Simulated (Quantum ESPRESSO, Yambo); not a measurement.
## P (buckled honeycomb monolayer): changed settings of a GW run in Yambo

A base run on P (buckled honeycomb monolayer), then changed inputs.

Main program and level: Yambo 5.3.0; PBE and many-body steps on it, plane waves.

Most raw output is cut from this account.

## (1) The structure

The cell holds 2 atoms: 2 P. Its edges and angles: a = 3.283 Å, b = 3.283 Å, c = 14.000 Å, α = 90.0°, β = 90.0°, γ = 120.0°. Vacuum lies along c.

As a file:

```xyz
2
Lattice="3.2833 0.0000 0.0000 -1.6417 2.8434 0.0000 0.0000 0.0000 14.0000" Properties=species:S:1:pos:R:3
P     0.0000    1.8956    6.3791
P     1.6417    0.9478    7.6209
```

The structure was relaxed with PBE. The runs that relaxed it are not among those shown.

## (2) Base

This step: Yambo 5.3.0; G0W0 on PBE, plane waves, norm-conserving pseudopotentials.

G0W0 replaces the xc potential by the self-energy, built once from these orbitals. Only a window of levels is corrected, while the sums run over the empty bands that the input names.

Contents of gw2.in:

```
HF_and_locXC
gw0
dyson
ppa
em1d
rim_cut
rim_w
RandQpts= 3000000
RandGvec= 100 RL
CUTGeo= "slab z"
RandGvecW= 9 RL
EXXRLvcs= 36 Ry
VXCRLvcs= 144 Ry
Chimod= "HARTREE"
% BndsRnXp
 1 | 85 |
%
NGsBlkXp= 9.5 Ry
% LongDrXp
 1 | 1 | 0 |
%
% GbndRnge
 1 | 85 |
%
DysSolver= "n"
ExtendOut
PPAPntXp= 27.21138 eV
% QPkrange
 13 | 13 | 4 | 7 |
 5 | 5 | 4 | 7 |
 1 | 1 | 4 | 7 |
%
```

Started as:

```console
$ OMP_NUM_THREADS=1 mpirun -n 4 yambo -F gw2.in -J gw2 -C gw2 > gw2.log
```

Elapsed: 10 min, on 4 MPI ranks of Arm Neoverse V1, shared host; peak memory 2.1 GiB; 41 min of CPU time.

This step gave:

* G0W0 gap on the points computed: 3.306 eV
* starting gap on the mesh: 1.930 eV
* k of the valence top: 0, 0, 0
* k of the conduction bottom: 0, 0.3333, 0
* least direct G0W0 gap on the computed points: 3.704 eV
* Z at the valence top: 0.7585
* Z at the conduction bottom: 0.7685

The gap on the mesh goes from 1.93 eV to 3.31 eV, a correction of +1.38 eV.

## (3) Damping of G

gw6.in, as its differences from gw2.in of step 2:

```diff
@@ -32 +32,2 @@
 %
+GDamping= 1.0 eV
```

Started as:

```console
$ OMP_NUM_THREADS=1 mpirun -n 4 yambo -F gw6.in -J gw6,gw2_W -C gw6 > gw6.log
```

It took 5 min on 4 MPI ranks; peak memory 1.6 GiB; 20 min of CPU time.

This step gave:

```
G0W0 gap on the points computed              : 3.327 eV
starting gap on the mesh                     : 1.930 eV
k of the valence top                         : 0, 0, 0
k of the conduction bottom                   : 0, 0.3333, 0
least direct G0W0 gap on the computed points : 3.728 eV
Z at the valence top                         : 0.7615
Z at the conduction bottom                   : 0.7717
```

Against G0W0 in Yambo (12×12×1 mesh, 85 bands, screening to 129.3 eV, Godby-Needs plasmon pole), the gap moves by +0.021 eV.

## (4) Exchange cutoff

gw7.in, as its differences from gw6.in of step 3:

```diff
@@ -11,3 +11,3 @@
 RandGvecW= 9 RL
-EXXRLvcs= 36 Ry
+EXXRLvcs= 72 Ry
 VXCRLvcs= 144 Ry
@@ -32,2 +32 @@
 %
-GDamping= 1.0 eV
```

Started as:

```console
$ OMP_NUM_THREADS=1 mpirun -n 4 yambo -F gw7.in -J gw7,gw2_W -C gw7 > gw7.log
```

Elapsed: 4.9 min, on 4 MPI ranks; peak memory 1.6 GiB.

Numbers from this step:

| Quantity | Value |
| --- | --- |
| G0W0 gap on the points computed | 3.306 eV |
| starting gap on the mesh | 1.930 eV |
| k of the valence top | 0, 0, 0 |
| k of the conduction bottom | 0, 0.3333, 0 |
| least direct G0W0 gap on the computed points | 3.704 eV |
| Z at the valence top | 0.7585 |
| Z at the conduction bottom | 0.7685 |

## (5) Side by side

Times are wall times on 4 MPI ranks of Arm Neoverse V1, shared host, good to a factor of about two.

```
            run     mesh  bands  screening cutoff (eV)  DFT gap (eV)  gap on the mesh (eV)  direct (eV)     time
           base  12×12×1     85                  129.3         1.930                 3.306        3.704   10 min
   damping of G  12×12×1     85                  129.3         1.930                 3.327        3.728    5 min
exchange cutoff  12×12×1     85                  129.3         1.930                 3.306        3.704  4.9 min
```

## (6) What came out

```yaml
base: 3.306 eV
damping_of_g: 3.327 eV
exchange_cutoff: 3.306 eV
known_limits: not at the basis limit
```

What this shows: Damping of G: +0.021 eV against base (keys changed: GDamping). Exchange cutoff: no change against base (keys changed: EXXRLvcs). Bands and cutoff are finite, so the gap is not at the basis limit. The miss can reach some tenths of an eV and take either sign; the mesh is an error of its own. In the G0W0 runs levels were corrected at 3 k points alone, so a gap called «on the mesh» is the least over those, and an edge elsewhere would be missed.

[Paths, hosts, dates, memory and timing lines, banners, echoed tables and standing remarks are left out of the program output.]

[Logs are printed without paths, hosts, clocks, repeated set-up lines and the standing remarks that a program may print on its own settings, such as how far it seeks lower states.]

[Runs of the session that timed out or met a known fault of the program may be left out.]

[Hosts, paths, dates, database ids (printed as entryN), source tags and the programs' standing remarks are cut or masked in the printed files.]

[This study's Quantum ESPRESSO runs used version 7.5.]
